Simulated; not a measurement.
# Fe(100) / 4.5 Å vacuum / Fe(100): current against voltage

How does Fe(100) / 4.5 Å vacuum / Fe(100) conduct as the bias rises, and where does the voltage fall?

Method: plane-wave DFT, PBE, PAW files, collinear spin; density and current solved under bias between two reservoirs (Landauer), atoms on ideal sites; PAW set soft_1.

## Step 1: Starting point

The cell holds 34 atoms: 34 Fe. Cell: a = 2.866 Å, b = 2.866 Å, c = 64.364 Å, α = 90.0°, β = 90.0°, γ = 90.0°. It derives from Fe. Regions: left lead, 17 atoms (17 Fe); right lead, 17 atoms (17 Fe). Vacuum lies along c.

## Step 2: Parallel moments

The density is solved on a 7×7 mesh with one point along the slab's normal, since vacuum closes the cell; the transmission takes a finer 18×18 mesh, because tunnelling weighs small parts of the zone. The current is taken at 300 K, and the energy step of 0.036 eV resolves that Fermi function; the density is filled with the wider smearing of 0.1 eV, which the coarser mesh needs. The outer part of each lead acts as a reservoir.

input.yaml

```yaml
crystal:
  lattice:
    - [2.8665, 0.0, 0.0]
    - [0.0, 2.8665, 0.0]
    - [0.0, 0.0, 64.364]
  atoms:
    - { symbol: Fe, position: [0.0, 0.0, 0.1087564477], spin: 3.0 }
    - { symbol: Fe, position: [0.5, 0.5, 0.1310243304], spin: 3.0 }
    - { symbol: Fe, position: [0.0, 0.0, 0.153292213], spin: 3.0 }
    - { symbol: Fe, position: [0.5, 0.5, 0.1755600957], spin: 3.0 }
    - { symbol: Fe, position: [0.0, 0.0, 0.1978279784], spin: 3.0 }
    - { symbol: Fe, position: [0.5, 0.5, 0.220095861], spin: 3.0 }
    - { symbol: Fe, position: [0.0, 0.0, 0.2423637437], spin: 3.0 }
    - { symbol: Fe, position: [0.5, 0.5, 0.2646316264], spin: 3.0 }
    - { symbol: Fe, position: [0.0, 0.0, 0.286899509], spin: 3.0 }
    - { symbol: Fe, position: [0.5, 0.5, 0.3091673917], spin: 3.0 }
    - { symbol: Fe, position: [0.0, 0.0, 0.3314352744], spin: 3.0 }
    - { symbol: Fe, position: [0.5, 0.5, 0.353703157], spin: 3.0 }
    - { symbol: Fe, position: [0.0, 0.0, 0.3759710397], spin: 3.0 }
    - { symbol: Fe, position: [0.5, 0.5, 0.3982389224], spin: 3.0 }
    - { symbol: Fe, position: [0.0, 0.0, 0.420506805], spin: 3.0 }
    - { symbol: Fe, position: [0.5, 0.5, 0.4427746877], spin: 3.0 }
    - { symbol: Fe, position: [0.0, 0.0, 0.4650425704], spin: 3.0 }
    - { symbol: Fe, position: [0.0, 0.0, 0.5349574296], spin: 3.0 }
    - { symbol: Fe, position: [0.5, 0.5, 0.5572253123], spin: 3.0 }
    - { symbol: Fe, position: [0.0, 0.0, 0.579493195], spin: 3.0 }
    - { symbol: Fe, position: [0.5, 0.5, 0.6017610776], spin: 3.0 }
    - { symbol: Fe, position: [0.0, 0.0, 0.6240289603], spin: 3.0 }
    - { symbol: Fe, position: [0.5, 0.5, 0.646296843], spin: 3.0 }
    - { symbol: Fe, position: [0.0, 0.0, 0.6685647256], spin: 3.0 }
    - { symbol: Fe, position: [0.5, 0.5, 0.6908326083], spin: 3.0 }
    - { symbol: Fe, position: [0.0, 0.0, 0.713100491], spin: 3.0 }
    - { symbol: Fe, position: [0.5, 0.5, 0.7353683736], spin: 3.0 }
    - { symbol: Fe, position: [0.0, 0.0, 0.7576362563], spin: 3.0 }
    - { symbol: Fe, position: [0.5, 0.5, 0.779904139], spin: 3.0 }
    - { symbol: Fe, position: [0.0, 0.0, 0.8021720216], spin: 3.0 }
    - { symbol: Fe, position: [0.5, 0.5, 0.8244399043], spin: 3.0 }
    - { symbol: Fe, position: [0.0, 0.0, 0.846707787], spin: 3.0 }
    - { symbol: Fe, position: [0.5, 0.5, 0.8689756696], spin: 3.0 }
    - { symbol: Fe, position: [0.0, 0.0, 0.8912435523], spin: 3.0 }
magnetization:
  spin_polarized: true
kpoints:
  mp_grid: { grid: [7, 7, 1] }
hamiltonian:
  xc: pbe
  pseudopotentials: { kind: paw, paw: { folder: soft_1 } }
scf:
  occupations: { method: fermi_dirac, width: 0.1 }
  max_iter: 80
output:
  current_voltage:
    leads: [[7, 9], [24, 26]]
    bias: [0.2, 0.5, 1.0]
    kmesh: [18, 18]
    de: 0.036
    electrode_ends: [16, 17]
  write_potential: true
  write_density: true
  volumetric_format: npy
```

On the command line:

```bash
$ dft run input.yaml --threads 4 --pin off --max-ram 15360MiB --backend cpu --events-out ev --progress --plain --runs-dir out
```

Numbers of over 12 decimals in the logs are rounded to 6 here.

The program printed:

```text
Engine: dft, aarch64-unknown-linux-gnu
Pseudopotentials: kind: paw
Pseudopotential: Fe, paw, valence charge 16, recommended cutoff 420 eV (normal), soft_1/Fe.paw
Functional definition: PBE
  parameter kappa = 0.804
  parameter beta = 0.066725
  exchange = pbe_x(kappa = kappa, mu = beta*pi^2/3)
  correlation = pbe_c(beta = beta)
Crystal: 34 atoms, lattice volume = 528.868 Å³
Basis set: ecut = 420 eV, 10323 PW (Γ)
Bands: 388, of which v1, the nominal top of the filled ones, is band 272 counted from 1 (271 counted from 0)
Symmetry: 16 space group operations
Space group: P4/mmm (ITA 123), of the structure as read, at distance tolerance 8.1e-5 Å
Magnetic group: BNS 123.339 (UNI 999), of the structure as read, at distance tolerance 8.1e-5 Å
k-points: 10 of 49
Non-local potential: Fe, projectors of the file, l = 0: 3, l = 1: 2, l = 2: 3, l = 3: 1
PAW form: soft (Blöchl's): semilocal exchange-correlation on the pseudo side does not see the compensation charge
PAW one-centre angular grid: Fe, 590 points (default); XC on 64 Gauss nodes
Initial density: superposition of atomic densities (neutral atoms: chi_scale 0, normalization atom)
Starting moments: Σ|m| = 102 μB on 34 of 34 sites
Initial wavefunctions: pseudopotential atomic-orbital guess
Functional: x = pbe(κ = 0.804, μ = 0.219515), c = pbe(β = 0.066725)
SCF iter   1: F=—  HF=-152331.692434 eV  |F-HF|=—  |Δ(HF+E_count)|=         —  Δρ=8.09e-2 (↑8.09e-2 ↓5.38e-2)  dr2=1.37e2  dr2_m=1.32e1  M=80.604 μB ∫|m|=81.911 μB  β_m=0.30  ethr=3.10e-3  ⟨swp⟩=6.4  Hψ=30410  notcnv=0  defer=573
Mixer restart at iter 1: flushing history
preconditioner: auto → LDOS  [metal: Δε(μ)=0.005 eV  Ē_g=7.752 eV  σ=0.100 eV  W_gap=0.01  n_scr=188 (ndim 8)  ℏωp=26.6 eV  f_vac=0.208  D(μ)=27.93/eV (n_scr^D=242)]
spin=Collinear: LDOS preconditioning applied to the charge; magnetization (m = ρ↑ − ρ↓) channel mixes plain (no charge-response kernel on spin).
SCF iter   2: F=—  HF=-152312.975435 eV  |F-HF|=—  |Δ(HF+E_count)|=    1.87e1  Δρ=2.79e-2 (↑1.62e-2 ↓2.79e-2)  dr2=1.18e1  dr2_m=1.97e0  M=84.455 μB ∫|m|=86.688 μB  β_m=0.32  ethr=3.10e-3  ⟨swp⟩=3.2  Hψ=14623  notcnv=0  defer=1068
SCF iter   3: F=—  HF=-152322.285567 eV  |F-HF|=—  |Δ(HF+E_count)|=    9.31e0  Δρ=1.73e-2 (↑1.38e-2 ↓1.73e-2)  dr2=2.67e-1  dr2_m=1.09e0  M=82.336 μB ∫|m|=85.043 μB  β_m=0.40  ethr=2.16e-3  ⟨swp⟩=2.9  Hψ=10299  notcnv=0  defer=1081
SCF iter   4: F=—  HF=-152328.086277 eV  |F-HF|=—  |Δ(HF+E_count)|=    5.80e0  Δρ=9.83e-3 (↑8.06e-3 ↓9.83e-3)  dr2=8.98e-1  dr2_m=3.57e-1  M=81.435 μB ∫|m|=84.629 μB  β_m=0.70  ethr=4.91e-5  ⟨swp⟩=3.0  Hψ=16283  notcnv=0  defer=1083
SCF iter   5: F=—  HF=-152331.215826 eV  |F-HF|=—  |Δ(HF+E_count)|=    3.13e0  Δρ=5.82e-3 (↑5.82e-3 ↓4.52e-3)  dr2=3.66e-1  dr2_m=6.36e-2  M=81.232 μB ∫|m|=84.897 μB  β_m=0.59  ethr=4.91e-5  ⟨swp⟩=2.5  Hψ=13631  notcnv=0  defer=1085
SCF iter   6: F=—  HF=-152331.680400 eV  |F-HF|=—  |Δ(HF+E_count)|=   4.65e-1  Δρ=2.59e-3 (↑2.59e-3 ↓1.96e-3)  dr2=1.53e-1  dr2_m=3.61e-3  M=80.899 μB ∫|m|=84.759 μB  β_m=0.56  ethr=4.91e-5  ⟨swp⟩=2.2  Hψ=14306  notcnv=0  defer=1088
SCF iter   7: F=—  HF=-152331.736670 eV  |F-HF|=—  |Δ(HF+E_count)|=   5.63e-2  Δρ=7.37e-4 (↑7.37e-4 ↓5.95e-4)  dr2=2.47e-2  dr2_m=6.60e-4  M=80.598 μB ∫|m|=84.555 μB  β_m=0.56  ethr=2.81e-5  ⟨swp⟩=2.0  Hψ=11133  notcnv=0  defer=1088
SCF iter   8: F=—  HF=-152331.737680 eV  |F-HF|=—  |Δ(HF+E_count)|=   1.01e-3  Δρ=4.85e-4 (↑4.85e-4 ↓2.06e-4)  dr2=1.15e-3  dr2_m=3.81e-4  M=80.499 μB ∫|m|=84.487 μB  β_m=0.58  ethr=4.54e-6  ⟨swp⟩=2.0  Hψ=10195  notcnv=0  defer=1088
SCF iter   9: F=—  HF=-152331.737642 eV  |F-HF|=—  |Δ(HF+E_count)|=   3.82e-5  Δρ=1.82e-4 (↑1.82e-4 ↓1.50e-4)  dr2=1.88e-4  dr2_m=8.97e-5  M=80.508 μB ∫|m|=84.495 μB  β_m=0.60  ethr=2.11e-7  ⟨swp⟩=3.0  Hψ=12841  notcnv=0  defer=1088
SCF iter  10: F=—  HF=-152331.737656 eV  |F-HF|=—  |Δ(HF+E_count)|=   1.43e-5  Δρ=1.26e-4 (↑1.26e-4 ↓7.78e-5)  dr2=1.04e-4  dr2_m=3.19e-5  M=80.504 μB ∫|m|=84.492 μB  β_m=0.57  ethr=3.46e-8  ⟨swp⟩=2.5  Hψ=13483  notcnv=0  defer=1088
SCF iter  11: F=—  HF=-152331.737649 eV  |F-HF|=—  |Δ(HF+E_count)|=   6.83e-6  Δρ=4.90e-5 (↑4.90e-5 ↓1.63e-5)  dr2=1.54e-5  dr2_m=2.78e-6  M=80.503 μB ∫|m|=84.493 μB  β_m=0.58  ethr=1.92e-8  ⟨swp⟩=2.0  Hψ=10194  notcnv=0  defer=1088
SCF iter  12: F=—  HF=-152331.737651 eV  |F-HF|=—  |Δ(HF+E_count)|=   1.83e-6  Δρ=2.72e-5 (↑2.72e-5 ↓1.21e-5)  dr2=4.81e-6  dr2_m=5.74e-7  M=80.508 μB ∫|m|=84.497 μB  β_m=0.50  ethr=2.83e-9  ⟨swp⟩=3.0  Hψ=14720  notcnv=0  defer=1088
SCF iter  13: F=—  HF=-152331.737651 eV  |F-HF|=—  |Δ(HF+E_count)|=   4.87e-7  Δρ=6.71e-6 (↑6.71e-6 ↓5.06e-6)  dr2=4.56e-7  dr2_m=1.17e-7  M=80.506 μB ∫|m|=84.495 μB  β_m=0.59  ethr=8.84e-10  ⟨swp⟩=2.4  Hψ=12160  notcnv=0  defer=1088
SCF iter  14: F=—  HF=-152331.737651 eV  |F-HF|=—  |Δ(HF+E_count)|=   2.98e-7  Δρ=2.78e-6 (↑2.78e-6 ↓2.38e-6)  dr2=1.16e-7  dr2_m=1.89e-8  M=80.506 μB ∫|m|=84.495 μB  β_m=0.63  ethr=8.37e-11  ⟨swp⟩=2.9  Hψ=12584  notcnv=0  defer=1088
SCF iter  15: F=—  HF=-152331.737651 eV  |F-HF|=—  |Δ(HF+E_count)|=   8.99e-8  Δρ=2.41e-6 (↑2.41e-6 ↓1.24e-6)  dr2=3.90e-8  dr2_m=8.96e-9  M=80.506 μB ∫|m|=84.495 μB  β_m=0.57  ethr=2.13e-11  ⟨swp⟩=2.7  Hψ=13694  notcnv=0  defer=1088
SCF iter  16: F=-152331.737651 eV  HF=-152331.737651 eV  |F-HF|=2.07e-8  |Δ(HF+E_count)|=   4.60e-9  Δρ=1.09e-6 (↑1.09e-6 ↓7.48e-7)  dr2=2.51e-8  dr2_m=8.83e-10  M=80.506 μB ∫|m|=84.495 μB  ethr=7.17e-12  ⟨swp⟩=12.2  Hψ=45152  notcnv=0
SCF 1 converged in 16 iterations: F = -152331.737651 eV  dr2 = 2.51e-8
  greatest PAW one-centre occupation: 1.001 electrons in one spin orbital (limit 2), on the Fe atom at site 17 (counted from 0), in its partial waves of l = 1
bias +0 V, iteration  1: dr2 2.34e-1 eV, mean Fermi level 12.5059 eV
bias +0 V, iteration  2: dr2 1.20e-1 eV, mean Fermi level 12.5083 eV
bias +0 V, iteration  3: dr2 2.77e-3 eV, mean Fermi level 12.5042 eV
bias +0 V, iteration  4: dr2 6.99e-4 eV, mean Fermi level 12.5084 eV
bias +0 V, iteration  5: dr2 8.87e-4 eV, mean Fermi level 12.5081 eV
bias +0 V, iteration  6: dr2 2.45e-4 eV, mean Fermi level 12.5085 eV
bias +0 V, iteration  7: dr2 2.03e-4 eV, mean Fermi level 12.5078 eV
bias +0 V, iteration  8: dr2 1.97e-5 eV, mean Fermi level 12.5088 eV
bias +0 V, iteration  9: dr2 8.23e-5 eV, mean Fermi level 12.5087 eV
bias +0 V, iteration 10: dr2 2.28e-5 eV, mean Fermi level 12.5085 eV
bias +0 V, iteration 11: dr2 1.91e-6 eV, mean Fermi level 12.5085 eV
bias +0 V, iteration 12: dr2 7.05e-7 eV, mean Fermi level 12.5086 eV
bias +0 V, iteration 13: dr2 2.28e-7 eV, mean Fermi level 12.5085 eV
bias +0 V, iteration 14: dr2 1.39e-7 eV, mean Fermi level 12.5086 eV
bias +0 V, iteration 15: dr2 8.56e-8 eV, mean Fermi level 12.5086 eV
bias +0.2 V, iteration  1: dr2 2.15e2 eV, mean Fermi level 12.5129 eV
bias +0.2 V, iteration  2: dr2 2.14e1 eV, mean Fermi level 12.5069 eV
bias +0.2 V, iteration  3: dr2 3.91e-1 eV, mean Fermi level 12.5073 eV
bias +0.2 V, iteration  4: dr2 2.18e-1 eV, mean Fermi level 12.5119 eV
bias +0.2 V, iteration  5: dr2 2.96e-1 eV, mean Fermi level 12.5030 eV
bias +0.2 V, iteration  6: dr2 4.83e-2 eV, mean Fermi level 12.5103 eV
bias +0.2 V, iteration  7: dr2 1.55e-1 eV, mean Fermi level 12.5046 eV
bias +0.2 V, iteration  8: dr2 5.38e-3 eV, mean Fermi level 12.5106 eV
bias +0.2 V, iteration  9: dr2 2.74e-3 eV, mean Fermi level 12.5089 eV
bias +0.2 V, iteration 10: dr2 1.97e-3 eV, mean Fermi level 12.5096 eV
bias +0.2 V, iteration 11: dr2 1.22e-3 eV, mean Fermi level 12.5094 eV
bias +0.2 V, iteration 12: dr2 5.53e-5 eV, mean Fermi level 12.5093 eV
bias +0.2 V, iteration 13: dr2 2.90e-5 eV, mean Fermi level 12.5091 eV
bias +0.2 V, iteration 14: dr2 8.05e-5 eV, mean Fermi level 12.5092 eV
bias +0.2 V, iteration 15: dr2 1.02e-5 eV, mean Fermi level 12.5091 eV
bias +0.2 V, iteration 16: dr2 3.12e-6 eV, mean Fermi level 12.5091 eV
bias +0.2 V, iteration 17: dr2 4.19e-7 eV, mean Fermi level 12.5092 eV
bias +0.2 V, iteration 18: dr2 2.81e-7 eV, mean Fermi level 12.5091 eV
bias +0.2 V, iteration 19: dr2 6.69e-8 eV, mean Fermi level 12.5092 eV
bias +0.5 V, iteration  1: dr2 5.54e1 eV, mean Fermi level 12.5108 eV
bias +0.5 V, iteration  2: dr2 1.31e1 eV, mean Fermi level 12.5078 eV
bias +0.5 V, iteration  3: dr2 6.48e-1 eV, mean Fermi level 12.5091 eV
bias +0.5 V, iteration  4: dr2 3.28e-2 eV, mean Fermi level 12.5122 eV
bias +0.5 V, iteration  5: dr2 2.39e-2 eV, mean Fermi level 12.5112 eV
bias +0.5 V, iteration  6: dr2 4.13e-2 eV, mean Fermi level 12.5107 eV
bias +0.5 V, iteration  7: dr2 1.89e-2 eV, mean Fermi level 12.5093 eV
bias +0.5 V, iteration  8: dr2 1.51e-3 eV, mean Fermi level 12.5099 eV
bias +0.5 V, iteration  9: dr2 1.11e-3 eV, mean Fermi level 12.5100 eV
bias +0.5 V, iteration 10: dr2 4.77e-4 eV, mean Fermi level 12.5106 eV
bias +0.5 V, iteration 11: dr2 3.24e-4 eV, mean Fermi level 12.5101 eV
bias +0.5 V, iteration 12: dr2 3.43e-4 eV, mean Fermi level 12.5102 eV
bias +0.5 V, iteration 13: dr2 1.74e-4 eV, mean Fermi level 12.5101 eV
bias +0.5 V, iteration 14: dr2 3.08e-5 eV, mean Fermi level 12.5103 eV
bias +0.5 V, iteration 15: dr2 1.28e-5 eV, mean Fermi level 12.5103 eV
bias +0.5 V, iteration 16: dr2 9.53e-7 eV, mean Fermi level 12.5103 eV
bias +0.5 V, iteration 17: dr2 6.34e-6 eV, mean Fermi level 12.5103 eV
bias +0.5 V, iteration 18: dr2 2.16e-6 eV, mean Fermi level 12.5103 eV
bias +0.5 V, iteration 19: dr2 2.88e-6 eV, mean Fermi level 12.5103 eV
bias +0.5 V, iteration 20: dr2 5.21e-7 eV, mean Fermi level 12.5103 eV
bias +0.5 V, iteration 21: dr2 1.52e-7 eV, mean Fermi level 12.5103 eV
bias +0.5 V, iteration 22: dr2 2.43e-8 eV, mean Fermi level 12.5103 eV
bias +1 V, iteration  1: dr2 2.56e-1 eV, mean Fermi level 12.5149 eV
bias +1 V, iteration  2: dr2 9.67e-2 eV, mean Fermi level 12.5171 eV
bias +1 V, iteration  3: dr2 1.37e-2 eV, mean Fermi level 12.5164 eV
bias +1 V, iteration  4: dr2 2.68e-3 eV, mean Fermi level 12.5177 eV
bias +1 V, iteration  5: dr2 2.29e-2 eV, mean Fermi level 12.5157 eV
bias +1 V, iteration  6: dr2 2.52e-3 eV, mean Fermi level 12.5169 eV
bias +1 V, iteration  7: dr2 3.06e-3 eV, mean Fermi level 12.5166 eV
bias +1 V, iteration  8: dr2 1.56e-4 eV, mean Fermi level 12.5170 eV
bias +1 V, iteration  9: dr2 1.05e-4 eV, mean Fermi level 12.5169 eV
bias +1 V, iteration 10: dr2 5.87e-5 eV, mean Fermi level 12.5168 eV
bias +1 V, iteration 11: dr2 3.74e-5 eV, mean Fermi level 12.5171 eV
bias +1 V, iteration 12: dr2 2.06e-5 eV, mean Fermi level 12.5170 eV
bias +1 V, iteration 13: dr2 4.65e-6 eV, mean Fermi level 12.5170 eV
bias +1 V, iteration 14: dr2 1.02e-6 eV, mean Fermi level 12.5170 eV
bias +1 V, iteration 15: dr2 5.44e-7 eV, mean Fermi level 12.5170 eV
bias +1 V, iteration 16: dr2 4.41e-7 eV, mean Fermi level 12.5170 eV
bias +1 V, iteration 17: dr2 1.98e-7 eV, mean Fermi level 12.5170 eV
bias +1 V, iteration 18: dr2 4.19e-8 eV, mean Fermi level 12.5170 eV
transmission: 330 of 3300 steps passed
transmission: 660 of 3300 steps passed
[...]
transmission: 3740 of 3740 steps passed
WARN: The output density's exchange-correlation potential varies sharply where the density is thin. Do not read a vacuum level from v_tot or v_xc, or from such a field of the output density. On a cell that repeats whose density bears no net charge and no dipole along the vacuum's axis use v_es (v_loc + v_h of the components); under efield.dipole_correction with no amplitude use v_es + v_field, which holds any externa [...]
SCF converged after 16 iterations
Magnetization: 80.5063 μB (312.2532 up, 231.7468 down)
Absolute magnetization: 84.4988 μB (∫|ρ↑−ρ↓|, with the PAW one-centre terms)
Spin contamination: 1.4234 ħ² per cell (⟨S²⟩ above its minimum at these occupations)
Per-site moments (μB) at R_I (Å): [(2.983623, 1.024016), (2.415555, 1.024015), (2.413185, 1.024015), (2.292736, 1.024016), (2.296015, 1.024015), (2.275784, 1.024015), (2.279169, 1.024016), (2.271451, 1.024015), (2.275133, 1.024015), (2.271764, 1.024016), (2.278069, 1.024015), (2.277138, 1.024015), (2.292958, 1.024016), (2.294954, 1.024015), (2.405525, 1.024015), (2.415500, 1.024016), (2.997279, 1.024016), (2.997279,  [...]
Free energy (F): -152331.737651 eV
Harris-Foulkes:  -152331.737651 eV  (|F-HF|=2.07e-8)
Internal energy: -152330.580853 eV  (E = F + TS)
E sigma→0 (E₀):  -152331.159252 eV
Entropy (-TS):   -1.156798 eV (-34.023 meV/atom)
Fermi energy:    12.502645 eV
--- Per-component energies (eV) ---
  E_band       = -10449.835916
  E_kinetic    = 11190.591935
  E_local      = -1163445.559797  (includes V_loc(G=0)·N_el)
  E_nonlocal   = 9861.394914
  E_hartree    = 573908.399243
  E_xc         = -3741.074994
  E_vxc        = -4804.012546  (∫ρ·V_xc dr)
  E_paw        = -46993.986066  (= ΣΔE_a)
  E_vpaw       = -11069.092900  (= ΣTr[D̂ρ^β])
  E_aug_tail   = -0.036214  (compensation charges beyond the density's cutoff)
  E_ewald      = 466889.690125
  E_smearing   = -1.156798  (= −TS)
  E_closure    = -0.000000  (closes the sum)
  Σ components = -152331.737651   (vs F -152331.737651, Δ=0.00e0)
--- Band table (eV; the first three rows and the last of 20) ---
  k-point 0 ↑: bands = [... 268 lower, 11.2943, 11.2943, 11.2966, 11.2966, 11.3919, 11.3919, 11.4354, 11.4370, ... 112 higher]
  k-point 1 ↑: bands = [... 268 lower, 11.2578, 11.2593, 11.2697, 11.2749, 11.3632, 11.3662, 11.4436, 11.4467, ... 112 higher]
  k-point 2 ↑: bands = [... 268 lower, 11.2926, 11.2942, 11.3012, 11.3033, 11.3058, 11.3119, 11.3595, 11.3599, ... 112 higher]
  k-point 9 ↓: bands = [... 268 lower, 14.4362, 14.4362, 14.4410, 14.4462, 14.4559, 14.4566, 14.4614, 14.4620, ... 112 higher]
--- Current–voltage curve ---
  leads      : [7, 9] from 7.00 to 29.93 and [24, 26] from 34.43 to 57.36 Å, reservoirs outside 21.59 and 42.77
  electrodes : end at 29.93 and 34.43 Å
  density    : 409 bands, filled at a thermal energy of 1.000e-1 eV; current at 300 K
  bias (V)   current (A)   every other point   every other energy   edges, levels   drop (V)   electrons moved   misfit (meV)   iterations
        +0      0.0000e0            0.0000e0             0.0000e0        0.0000e0     +0.000            0.00e0           40.8   15
      +0.2     1.9181e-6           1.9066e-6            1.9180e-6       3.3441e-8     +0.187           2.27e-3           41.8   19
      +0.5     4.7322e-6           4.7361e-6            4.7430e-6       3.1819e-8     +0.467           6.79e-3           43.2   22
        +1     9.1403e-6           8.7554e-6            9.1434e-6       6.3750e-7     +0.933           1.49e-2           43.2   18
  At 0 V the conductance is 1.0156e-5 S, 1.2360e14 S/m².
```

It took 89 min on 4 threads of Arm Neoverse V1, shared host; peak memory 7.4 GiB; 5.6 h of CPU time.

This step gave:

```
free energy                               : -152331.7377 eV
energy at zero smearing                   : -152331.1593 eV
Fermi energy                              : 12.50 eV
magnetization                             : 80.51 μB
absolute magnetization                    : 84.50 μB
conductance at 0 V                        : 1.24e14 S/m²
conductance at 0 V per cell               : 0.1311 G₀
current at 0.2 V                          : 1.92e-6 A
voltage drop at 0.2 V                     : 0.1874 V
current at 0.5 V                          : 4.73e-6 A
voltage drop at 0.5 V                     : 0.4674 V
current at 1 V                            : 9.14e-6 A
voltage drop at 1 V                       : 0.9335 V
cell area                                 : 8.217 Å²
I/V at the lowest positive bias, per cell : 0.1238 G₀
```

Cell area 8.217 Å². Table of current through one cell by bias:

| bias (V) | I (μA) | current ampere up (μA) | current_ampere down (μA) |
| --- | --- | --- | --- |
| 0.000 | 0 | 0 | 0 |
| 0.200 | 1.92 | 1.29 | 0.629 |
| 0.500 | 4.73 | 3.25 | 1.48 |
| 1.000 | 9.14 | 6.51 | 2.63 |

Curves for up to five of the biases; the window between the two Fermi levels is ±V/2. Table of transmission per spin, zone mean, spin up by energy, zero at the mean Fermi level; read off at these points:

| energy (eV) | 0 V | 0.2 V | 0.5 V | 1 V |
| --- | --- | --- | --- | --- |
| -0.792 | - | - | - | 0.0593 |
| -0.720 | - | - | - | 0.0626 |
| -0.648 | - | - | - | 0.0530 |
| -0.540 | - | - | 0.0993 | 0.107 |
| -0.468 | - | - | 0.115 | 0.108 |
| -0.396 | - | - | 0.140 | 0.123 |
| -0.324 | - | 0.130 | 0.134 | 0.125 |
| -0.252 | 0.150 | 0.143 | 0.138 | 0.136 |
| -0.144 | 0.149 | 0.155 | 0.151 | 0.150 |
| -0.072 | 0.160 | 0.161 | 0.152 | 0.158 |
| 0.000 | 0.167 | 0.167 | 0.167 | 0.168 |
| 0.072 | 0.174 | 0.175 | 0.180 | 0.183 |
| 0.144 | 0.180 | 0.182 | 0.168 | 0.179 |
| 0.216 | 0.216 | 0.190 | 0.195 | 0.197 |
| 0.252 | 0.198 | 0.204 | 0.197 | 0.206 |
| 0.324 | - | 0.224 | 0.208 | 0.209 |
| 0.396 | - | - | 0.233 | 0.217 |
| 0.468 | - | - | 0.230 | 0.224 |
| 0.540 | - | - | 0.246 | 0.237 |
| 0.648 | - | - | - | 0.250 |
| 0.720 | - | - | - | 0.269 |
| 0.792 | - | - | - | 0.270 |

Curves for up to five of the biases; the window between the two Fermi levels is ±V/2. Table of transmission per spin, zone mean, spin down by energy, zero at the mean Fermi level; read off at these points:

| energy (eV) | 0 V | 0.2 V | 0.5 V | 1 V |
| --- | --- | --- | --- | --- |
| -0.792 | - | - | - | 0.0144 |
| -0.720 | - | - | - | 0.0188 |
| -0.648 | - | - | - | 0.0198 |
| -0.540 | - | - | 0.0531 | 0.0165 |
| -0.468 | - | - | 0.0742 | 0.0498 |
| -0.396 | - | - | 0.107 | 0.0449 |
| -0.324 | - | 0.137 | 0.106 | 0.0473 |
| -0.252 | 0.131 | 0.116 | 0.0835 | 0.0584 |
| -0.144 | 0.149 | 0.108 | 0.113 | 0.0643 |
| -0.072 | 0.107 | 0.0957 | 0.0895 | 0.0908 |
| 0.000 | 0.0747 | 0.0753 | 0.0770 | 0.0963 |
| 0.072 | 0.142 | 0.0995 | 0.0640 | 0.0843 |
| 0.144 | 0.0956 | 0.0903 | 0.0470 | 0.0952 |
| 0.252 | 0.0901 | 0.0689 | 0.0485 | 0.0929 |
| 0.324 | - | 0.0893 | 0.0422 | 0.0646 |
| 0.396 | - | - | 0.0544 | 0.0371 |
| 0.468 | - | - | 0.0676 | 0.0628 |
| 0.540 | - | - | 0.0930 | 0.0692 |
| 0.648 | - | - | - | 0.0579 |
| 0.720 | - | - | - | 0.0473 |
| 0.792 | - | - | - | 0.0448 |

[end of part 1 of 2]

[Logs are printed without paths, hosts, clocks, repeated set-up lines and the standing remarks that a program may print on its own settings, such as how far it seeks lower states.]

[Hosts, paths, dates, database ids (printed as entryN), source tags and the programs' standing remarks are cut or masked in the printed files.]
